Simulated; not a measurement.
# Optical response of NbP

Aim: the dielectric function of NbP, and the optical constants that follow from it.

Calculated with an electronic-structure code; DFT, PBE, plane-wave PAW, default files, scalar-relativistic, independent-particle optical response without local fields.

## 1. The starting structure

The structure is tetragonal, space group I4_1md (No. 109). Conventional cell: a = 3.350 Å, b = 3.350 Å, c = 11.480 Å, α = 90.00°, β = 90.00°, γ = 90.00°. Nearest to Nb lie 6 P at 2.55 Å. Nearest to P lie 6 Nb at 2.55 Å. Farther neighbours are not listed.

Coordinates:

```cif
data_structure
_symmetry_space_group_name_H-M 'P 1'
_symmetry_Int_Tables_number 1
_cell_length_a 6.2096
_cell_length_b 6.2096
_cell_length_c 6.2096
_cell_angle_alpha 148.704
_cell_angle_beta 148.704
_cell_angle_gamma 44.848
_cell_volume 64.41
loop_
_atom_site_label
_atom_site_type_symbol
_atom_site_fract_x
_atom_site_fract_y
_atom_site_fract_z
_atom_site_occupancy
Nb1 Nb 0.24988 0.74988 0.50000 1
Nb2 Nb 0.49988 0.49988 0.00000 1
P3 P 0.83275 0.33275 0.50000 1
P4 P 0.08275 0.08275 0.00000 1
```

## 2. Ground state and bands

First the ground state: is it a metal or has it a gap?

This step: DFT, PBE, plane-wave PAW, default files, scalar-relativistic, ground state.

input.yaml reads:

```yaml
crystal:
  lattice:
    - [-1.6749232544, 1.6749232544, 5.7401081759]
    - [1.6749232544, -1.6749232544, 5.7401081759]
    - [1.6749232544, 1.6749232544, -5.7401081759]
  atoms:
    - { symbol: Nb, position: [0.2498808, 0.7498808, 0.5] }
    - { symbol: Nb, position: [0.4998808, 0.4998808, 0.0] }
    - { symbol: P, position: [0.83274777, 0.33274777, 0.5] }
    - { symbol: P, position: [0.08274777, 0.08274777, 0.0] }
kpoints:
  mp_grid: { grid: [9, 9, 9] }
  band_path:
    path:
      - [[0.0, 0.0, 0.0], [-0.5, 0.5, 0.0], [-0.5, 0.5, -0.04257157], [-0.27128579, 0.27128579, -0.27128579], [0.0, 0.0, 0.0], [0.5, 0.5, -0.5], [0.27128579, 0.72871421, -0.72871421], [0.0, 0.5, -0.5], [-0.25, 0.75, -0.25], [0.04257157, 0.95742843, -0.5], [0.5, 0.5, -0.5]]
      - [[-0.5, 0.5, 0.0], [-0.25, 0.75, -0.25]]
    npoints: 5
scf:
  occupations: { method: fermi_dirac, width: 0.05 }
  n_extra_bands: 8
hamiltonian:
  xc: pbe
  pseudopotentials: { kind: paw }
output:
  forces: true
  stress: true
  populations: true
  write_bands: true
  write_density: true
  write_potential: true
  elf: true
  volumetric_format: npy
```

On the command line:

```console
$ dft run input.yaml --threads 4 --pin off --max-ram 8192MiB --backend cpu --events-out ev --progress --plain --runs-dir out
```

Numbers of over 12 decimals in the logs are rounded to 6 here.

Output:

```text
basis.fft_grid_basis auto: the FFT boxes are laid along the combinations [[1, -1, 0], [0, 1, 0], [1, 0, 1]] of the cell's own vectors, 4.737, 6.210 and 3.350 Å long. The dense box has 32×45×24 points. Along the cell's own vectors, as sized, it would have 45×45×45, 2.64 times as many. Of the 8 symmetry operations that the crystal satisfies within crystal.symmetry.tolerance (time reversal apart; of a slab, those that k [...]
scf.n_extra_bands = 8 over 18 filled bands (N_el = 36.0): the run solves 26 bands
Engine: dft, x86_64-unknown-linux-gnu
Pseudopotentials: kind: paw
Pseudopotential: Nb, paw, valence charge 13, recommended cutoff 420 eV (normal), Nb.paw
Pseudopotential: P, paw, valence charge 5, recommended cutoff 420 eV (normal), P.paw
Functional definition: PBE
  parameter kappa = 0.804
  parameter beta = 0.066725
  exchange = pbe_x(kappa = kappa, mu = beta*pi^2/3)
  correlation = pbe_c(beta = beta)
Crystal: 4 atoms, lattice volume = 64.412 Å³
Basis set: ecut = 420 eV, 1231 PW (Γ), FFT grids on a1−a2, a2, a1+a3, exchange–correlation on 64×90×48 points (8 copies of the dense FFT grid, shifted against one another)
Bands: 26, of which v1, the nominal top of the filled ones, is band 18 counted from 1 (17 counted from 0)
Symmetry: 8 space group operations
Space group: I41md (ITA 109), of the structure as read, at distance tolerance 4.0e-5 Å
k-points: 75 of 729 (time reversal used)
Non-local potential: Nb, projectors of the file, l = 0: 3, l = 1: 2, l = 2: 2, l = 3: 1
Non-local potential: P, projectors of the file, l = 0: 2, l = 1: 2, l = 2: 2
PAW form: soft (Blöchl's): semilocal exchange-correlation on the pseudo side does not see the compensation charge
PAW one-centre angular grid: Nb, 590 points (default); XC on 64 Gauss nodes
PAW one-centre angular grid: P, 110 points (default); XC on 64 Gauss nodes
Initial density: superposition of atomic densities (neutral atoms: chi_scale 0, normalization atom), corrected by the library's trained network
Initial wavefunctions: pseudopotential atomic-orbital guess
Functional: x = pbe(κ = 0.804, μ = 0.219515), c = pbe(β = 0.066725)
SCF iter   1: F=—  HF=-10620.063708 eV  |F-HF|=—  |Δ(HF+E_count)|=         —  Δρ=8.08e-3  dr2=3.02e-2  ethr=1.77e-3  ⟨swp⟩=5.9  Hψ=9543  notcnv=0
preconditioner: auto → Kerker (q_TF=auto, 2.476 Å⁻¹)  [metal: Δε(μ)=0.043 eV  Ē_g=7.759 eV  σ=0.050 eV  W_gap=0.21  n_scr=12 (ndim 8)  ℏωp=20.7 eV  f_vac=0.000  D(μ)=0.83/eV (n_scr^D=2)]
SCF iter   2: F=—  HF=-10620.062976 eV  |F-HF|=—  |Δ(HF+E_count)|=   7.33e-4  Δρ=4.69e-3  dr2=1.01e-2  ethr=8.38e-5  ⟨swp⟩=1.3  Hψ=2578  notcnv=0  defer=47
SCF iter   3: F=—  HF=-10620.062999 eV  |F-HF|=—  |Δ(HF+E_count)|=   2.33e-5  Δρ=4.93e-4  dr2=1.22e-4  ethr=2.81e-5  ⟨swp⟩=2.2  Hψ=2477  notcnv=0  defer=47
SCF iter   4: F=—  HF=-10620.063004 eV  |F-HF|=—  |Δ(HF+E_count)|=   5.56e-6  Δρ=9.09e-5  dr2=4.30e-6  ethr=3.39e-7  ⟨swp⟩=2.8  Hψ=3153  notcnv=0  defer=47
SCF iter   5: F=—  HF=-10620.063002 eV  |F-HF|=—  |Δ(HF+E_count)|=   2.35e-6  Δρ=1.77e-5  dr2=2.40e-7  ethr=1.19e-8  ⟨swp⟩=2.1  Hψ=2670  notcnv=0  defer=47
SCF iter   6: F=-10620.063002 eV  HF=-10620.063002 eV  |F-HF|=2.82e-10  |Δ(HF+E_count)|=   9.16e-9  Δρ=4.51e-6  dr2=1.40e-8  ethr=2.78e-10  ⟨swp⟩=11.7  Hψ=12129  notcnv=0
SCF 1 converged in 6 iterations: F = -10620.063002 eV  dr2 = 1.40e-8
  greatest PAW one-centre occupation: 0.998 electrons in one spin orbital (limit 2), on the Nb atom at site 0 (counted from 0), in its partial waves of l = 0
NSCF: frozen V_eff on 57 k-points
SCF converged after 6 iterations
Free energy (F): -10620.063002 eV
Harris-Foulkes:  -10620.063002 eV  (|F-HF|=2.82e-10)
Internal energy: -10620.055935 eV  (E = F + TS)
E sigma→0 (E₀):  -10620.059468 eV
Entropy (-TS):   -0.007067 eV (-1.767 meV/atom)
Fermi energy:    14.871341 eV
--- Per-component energies (eV) ---
  E_band       = -147.476896
  E_kinetic    = 933.303477
  E_local      = -1727.537344  (includes V_loc(G=0)·N_el)
  E_nonlocal   = 304.736555
  E_hartree    = 561.390161
  E_xc         = -477.273644
  E_vxc        = -551.841557  (∫ρ·V_xc dr)
  E_paw        = -7284.821565  (= ΣΔE_a)
  E_vpaw       = -228.915981  (= ΣTr[D̂ρ^β])
  E_aug_tail   = 0.000022  (compensation charges beyond the density's cutoff)
  E_ewald      = -2929.853596
  E_smearing   = -0.007067  (= −TS)
  E_closure    = -0.000000  (closes the sum)
  Σ components = -10620.063002   (vs F -10620.063002, Δ=0.00e0)
--- Forces (eV/Å), atoms counted from 1 ---
  atom   1  Nb     0.00000000    -0.00000000     0.01043361
  atom   2  Nb    -0.00000000    -0.00000000     0.01043361
  atom   3  P      0.00000000    -0.00000000    -0.01043306
  atom   4  P     -0.00000000    -0.00000000    -0.01043306
  max |Σ_I F_I| component: 1.10e-6 eV/Å
--- Stress (GPa, compression-positive) ---
       -0.978155       0.000000      -0.000000
        0.000000      -0.978155       0.000000
       -0.000000      -0.000000      -1.204027
  P = ⅓ Tr σ = -1.0534 GPa (-10.534 kbar)
--- Band table (eV; the first three rows and the last of 75) ---
  k-point 0: bands = [... 14 lower, 12.7289, 13.1458, 13.4990, 13.4990, 15.6851, 16.4470, 17.4977, 17.9839, ... 4 higher]
  k-point 1: bands = [... 14 lower, 12.4115, 13.0068, 13.6851, 13.8085, 15.2691, 15.7528, 17.4185, 17.5925, ... 4 higher]
  k-point 2: bands = [... 14 lower, 11.8420, 13.0450, 14.1014, 14.2526, 14.9415, 15.6819, 16.8379, 18.0387, ... 4 higher]
  k-point 74: bands = [... 14 lower, 12.2014, 12.7610, 13.7488, 14.5106, 15.6056, 16.6859, 16.7542, 17.2390, ... 4 higher]
--- Löwdin populations: 4 sites ---
  site symbol       q [e]
     0     Nb     12.9024
     1     Nb     12.9024
     2      P      4.9674
     3      P      4.9674
  spilling = 0.007237 (of n_electrons = 36.000000)
```

Elapsed: 3.6 s, on 4 threads of Intel Xeon 6975P-C (Granite Rapids), shared host; peak memory 0.62 GiB.

Reading the cycles: dr2 is the Hartree energy of the density residual (eV), the measure of convergence; HF is the Harris–Foulkes estimate of the energy, which meets the free energy F at convergence.

Numbers from this step:

```
free energy         : -10620.0630 eV
Fermi energy        : 14.87 eV
electrons           : 36
symmetry operations : 8
pressure            : -1.053 GPa
volume              : 64.41 Å³
gap on the path     : 0 eV
```

There are states at the Fermi level within the smearing, so the occupations stay smeared and the carriers get a Drude term. The cell is left with a pressure of -1.1 GPa and forces up to 0.01 eV/Å, as it stands unrelaxed at this level.

Electronic bands along the path, in eV, zero at the Fermi level; # counts the bands kept:

```
          point     #7     #8     #9    #10    #11   #12   #13   #14
              Γ  -2.14  -1.73  -1.37  -1.37   0.81  1.58  2.63  3.11
0.40 of the way  -2.89  -1.76  -0.82  -0.69   0.13  0.58  2.06  3.08
              X  -2.86  -2.86  -0.44  -0.44   2.94  2.94  3.03  3.03
0.40 of the way  -2.86  -2.86  -0.45  -0.45   2.88  2.88  3.07  3.07
              Y  -2.84  -2.84  -0.49  -0.49   2.73  2.73  3.10  3.10
0.40 of the way  -2.79  -2.58  -0.96  -0.67   1.52  2.49  2.74  2.83
              S  -2.30  -2.20  -1.47  -0.16   0.11  1.60  2.36  2.65
0.60 of the way  -1.76  -1.68  -1.63  -0.87   0.36  0.98  1.71  2.58
              Γ  -2.14  -1.73  -1.37  -1.37   0.81  1.58  2.63  3.11
0.40 of the way  -2.34  -1.96  -1.05  -1.05   0.88  1.49  2.79  2.79
              Z  -2.67  -2.67  -0.54  -0.54   1.17  1.17  2.28  2.28
0.60 of the way  -2.70  -2.11  -1.45  -0.17   0.59  1.06  2.03  2.48
             S1  -2.30  -2.20  -1.47  -0.16   0.11  1.60  2.36  2.65
0.40 of the way  -2.31  -2.06  -1.50  -0.08  -0.01  1.48  2.41  2.64
              N  -2.32  -1.89  -1.52  -0.14   0.06  1.29  2.42  2.61
0.40 of the way  -2.63  -2.48  -1.00  -0.81   0.94  2.06  2.75  3.14
              P  -2.91  -2.91  -0.42  -0.42   2.95  2.95  3.01  3.01
0.40 of the way  -2.89  -2.89  -0.47  -0.41   2.85  2.91  3.05  3.07
             Y1  -2.84  -2.84  -0.49  -0.49   2.73  2.73  3.10  3.10
0.40 of the way  -2.72  -2.72  -0.97  -0.97   1.72  1.72  2.56  2.56
              Z  -2.67  -2.67  -0.54  -0.54   1.17  1.17  2.28  2.28
      jump to X  -2.86  -2.86  -0.44  -0.44   2.94  2.94  3.03  3.03
0.40 of the way  -2.88  -2.88  -0.44  -0.44   2.94  2.94  3.03  3.03
              P  -2.91  -2.91  -0.42  -0.42   2.95  2.95  3.01  3.01
```

Valence density in the ac plane of the conventional cell at fractional y = 0.000, with atoms of Nb and P within 0.2 Å of it. It is the smooth field of the valence electrons, not physical close to the nuclei.

Values in e/Å³, 24 rows by 14 columns, each cell a mean:
```
0.2 0.3 0.3 0.7 1.9 3.8 4.7 4.8 4.6 3.2 1.5 0.6 0.3 0.2
0.5 0.4 0.4 0.5 0.6 1.1 1.6 1.8 1.5 0.9 0.6 0.4 0.4 0.4
0.7 0.7 0.7 0.6 0.4 0.3 0.3 0.3 0.3 0.4 0.5 0.6 0.7 0.7
0.2 0.3 0.6 0.7 0.5 0.3 0.2 0.2 0.2 0.4 0.6 0.7 0.6 0.3
0.3 0.4 0.7 0.6 0.5 0.3 0.2 0.2 0.2 0.3 0.5 0.7 0.6 0.4
0.5 0.5 0.5 0.4 0.3 0.2 0.2 0.2 0.2 0.3 0.3 0.4 0.5 0.5
0.2 0.2 0.2 0.2 0.2 0.2 0.2 0.2 0.2 0.2 0.2 0.2 0.2 0.2
0.1 0.1 0.1 0.2 0.3 0.4 0.4 0.4 0.4 0.3 0.2 0.2 0.1 0.1
0.1 0.1 0.2 0.3 0.5 0.6 0.6 0.7 0.6 0.6 0.4 0.3 0.2 0.1
0.1 0.2 0.3 0.5 0.6 0.5 0.3 0.2 0.3 0.6 0.6 0.4 0.3 0.2
0.2 0.2 0.4 0.5 0.7 0.6 0.4 0.3 0.4 0.7 0.7 0.5 0.3 0.2
0.2 0.2 0.3 0.4 0.5 0.5 0.6 0.5 0.6 0.5 0.4 0.3 0.3 0.2
0.2 0.2 0.2 0.2 0.2 0.2 0.2 0.2 0.2 0.2 0.2 0.2 0.2 0.2
0.2 0.1 0.1 0.1 0.1 0.1 0.1 0.1 0.1 0.1 0.1 0.1 0.1 0.1
0.2 0.2 0.1 0.1 0.1 0.1 0.1 0.1 0.1 0.1 0.1 0.1 0.2 0.2
0.5 0.4 0.3 0.2 0.2 0.2 0.1 0.1 0.1 0.2 0.2 0.2 0.3 0.4
3.0 2.6 1.5 0.7 0.3 0.2 0.2 0.2 0.2 0.2 0.4 0.9 1.9 2.7
4.7 5.0 3.8 1.8 0.6 0.3 0.2 0.2 0.2 0.3 0.8 2.3 4.4 5.0
4.8 4.6 3.2 1.5 0.5 0.2 0.2 0.2 0.2 0.3 0.7 1.9 3.8 4.7
1.8 1.5 0.9 0.5 0.3 0.2 0.2 0.2 0.2 0.2 0.3 0.6 1.1 1.6
0.3 0.3 0.2 0.2 0.2 0.2 0.2 0.2 0.2 0.2 0.2 0.2 0.3 0.3
0.2 0.2 0.2 0.2 0.3 0.4 0.4 0.5 0.4 0.3 0.2 0.2 0.2 0.2
0.2 0.2 0.2 0.4 0.9 1.9 2.7 3.0 2.6 1.5 0.7 0.3 0.2 0.2
0.2 0.2 0.3 0.8 2.3 4.4 5.0 4.8 5.0 3.8 1.8 0.6 0.3 0.2
```

ELF in the ac plane of the conventional cell at fractional y = 0.000, with atoms of Nb and P within 0.2 Å of it. It is the smooth field of the valence electrons, not physical close to the nuclei.

Ten even steps from '0' (0.06) to '9' (0.81), each cell a mean:
```
43237876786224
98643456543478
78986321246887
01698632379840
02698532369851
77876432356887
44333444443344
00135789875210
01368877787520
13688300158852
34899621279964
34689877899854
44444444444444
55321000011345
44321000001234
33211111111123
87531123211467
36862123213785
68862133213787
65432355432345
11223444443221
22222233322222
21114678753112
21137864686212
```

(Part 1 of 2 ends here.)

[Logs are printed without paths, hosts, clocks, repeated set-up lines and the standing remarks that a program may print on its own settings, such as how far it seeks lower states.]

[Hosts, paths, dates, database ids (printed as entryN), source tags and the programs' standing remarks are cut or masked in the printed files.]
